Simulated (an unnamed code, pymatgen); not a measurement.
# AsH₂: how the pattern answers As on site 1 exchanged with H on site 2

Space group Fm-3m (no. 225), a = 4.8205 Å.

```
site  atom    x    y    z
  4a    As    0    0    0
  8c     H  1/4  1/4  3/4
```

The structure is made up (other elements in a known structure type) and was relaxed with DFT (PBE) in that symmetry; it need not be stable.

Simulated with pymatgen: kinematic powder X-ray diffraction, neutral independent atoms without anomalous dispersion, Lorentz-polarisation factor of an unpolarised beam without monochromator; no thermal factor.

Radiation: Cu Kα (mean) X-rays, λ = 1.54184 Å; lines of intensity 0.1 or more. Sites are counted in the order of the table. The series: As on site 1 exchanged with H on site 2. At x = 0.5 the mixed sites hold 0.5 As, 0.5 H (multiplicity 4); 0.75 H, 0.25 As (multiplicity 8), and the other members scale with x.

The cell is held, so positions stay and only intensities move (strongest line of each pattern = 100). Lines of equal d are named together, the strongest family first.

```csv
2θ (°),hkl,x = 0,0.02,0.05,0.15,0.5
32.16,111,100.0,100.0,100.0,100.0,72.8
37.31,200,46.5,44.5,41.4,30.8,<0.1
53.79,220,35.7,37.1,39.5,49.1,100.0
64.07,311,39.9,39.9,39.9,39.8,28.5
67.28,222,11.1,10.7,9.9,7.4,<0.1
79.54,400,5.5,5.7,6.1,7.6,15.5
88.39,331,17.0,17.0,16.9,16.9,12.0
91.32,420,15.7,15.0,14.0,10.5,<0.1
103.16,422,14.0,14.6,15.5,19.3,39.3
112.40,511+333,18.0,18.0,18.0,17.9,12.7
```

Among lines that reach an intensity of 2 and stay in both lists, at x = 0.5 220 rises most in proportion (35.7 to 100.0) and 511+333 falls most (18.0 to 12.7). Each list is scaled to its own strongest line, so a change of that line moves all others; ratios of lines are what counts.

The contrast between As and H is 32 electrons for X-rays and 10.32 fm for neutrons (6.58 and -3.739 fm).

The same ends with neutrons of λ = 1 Å (no thermal factor), 2θ from 2° to 120°, the lines of either list (24 at most); a dash means under 0.1:

```
2θ (°)      hkl  x = 0    0.5
 20.70      111   38.7   25.5
 23.95      200  100.0  100.0
 34.12      220    0.4    5.9
 40.24      311   33.2   21.9
 42.12      222   46.6   46.6
 49.03      400    0.1    1.6
 53.76      331   20.2   13.3
 55.27      420   88.3   88.3
 61.08      422    0.3    4.4
 65.23  511+333   20.1   13.2
 71.85      440    0.1    1.7
 75.71      531   24.8   16.4
 76.97  442+600   69.4   69.4
 81.99      620    0.2    3.0
 85.71      533   10.9    7.2
 86.95      622   49.0   49.0
 91.88      444      -    0.9
 95.59  551+711   20.0   13.2
 96.83      640   45.4   45.4
101.83      642    0.4    5.1
105.64  731+553   28.9   19.0
112.16      800      -    0.6
116.21      733    9.7    6.4
117.59  644+820   88.9   88.9
```

Wall times in the study that this comes from, which may hold more runs than are used here (AsH2), all on 4 threads of Arm Neoverse V1, shared host:

| program | run | level | atoms | k-mesh | cutoff | runs | wall time |
| --- | --- | --- | --- | --- | --- | --- | --- |
| pymatgen | X-ray powder pattern | – | – | – | – | 5 | 1.3 to 1.5 s each |
| pymatgen | neutron powder pattern | – | – | – | – | 2 | 1.4 s each |
| unnamed code | cell relaxation | PBE | 3 | 10×10×10 | 420 eV | 1 | 2.3 s |

[Logs are printed without paths, hosts, clocks, repeated set-up lines and the standing remarks that a program may print on its own settings, such as how far it seeks lower states.]

[A formula made up here can match a known compound.]
